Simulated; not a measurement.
Computed results, one entry a study.

## How much does Be in Ag(111), 2x2 scatter?

The cell holds 44 atoms: 43 Ag and 1 Be. Cell: a = 5.779 Å, b = 5.779 Å, c = 26.004 Å, α = 86.8°, β = 93.2°, γ = 120.0°. It derives from Ag. Regions: lead, 24 atoms (24 Ag); scattering region, 20 atoms (19 Ag and 1 Be). The structure is stacked along c, and the current runs across the ab planes.

| Item | Value |
| --- | --- |
| method | plane-wave DFT, PBE, PAW files; relaxation with the lead's layers held; PAW set soft_1 (and 2 further levels or steps) |
| program | unnamed code |
| settings of one run | cutoff 420 eV, 4×4×1 k-mesh, Fermi-Dirac occupations, smearing width 0.1 eV, face Ag(111), defect Be, site substitutional, lateral cell 2x2, PAW set soft 1 |
| cost | 3 runs, 16 min in all on 4 threads of Arm Neoverse V1, shared host (the runs of this entry) |
| notes | This run has no spin polarisation although its electron count is odd. |
| share of channels that pass, rigid | 0.948 |
| area resistance, rigid | 0.0634 fΩ m² |
| resistivity per at.% from the area resistance, times 3/4, rigid | 0.806 µΩ cm |
| share of channels that pass, relaxed | 0.934 |
| area resistance, relaxed | 0.0803 fΩ m² |
| resistivity per at.% from the area resistance, times 3/4, relaxed | 1.02 µΩ cm |

The plane of defects adds 0.080 fΩ m². Scaled to one atomic per cent that is 1.4 µΩ cm as it stands and 1.0 with the factor 3/4 for isotropic scattering on a spherical Fermi surface. These are rough estimates of the dilute value, not bounds. One Be in each 2x2 cell reflects 6.6 % of the lead's channels.

[Hosts, paths, dates, database ids (printed as entryN), source tags and the programs' standing remarks are cut or masked in the printed files.]
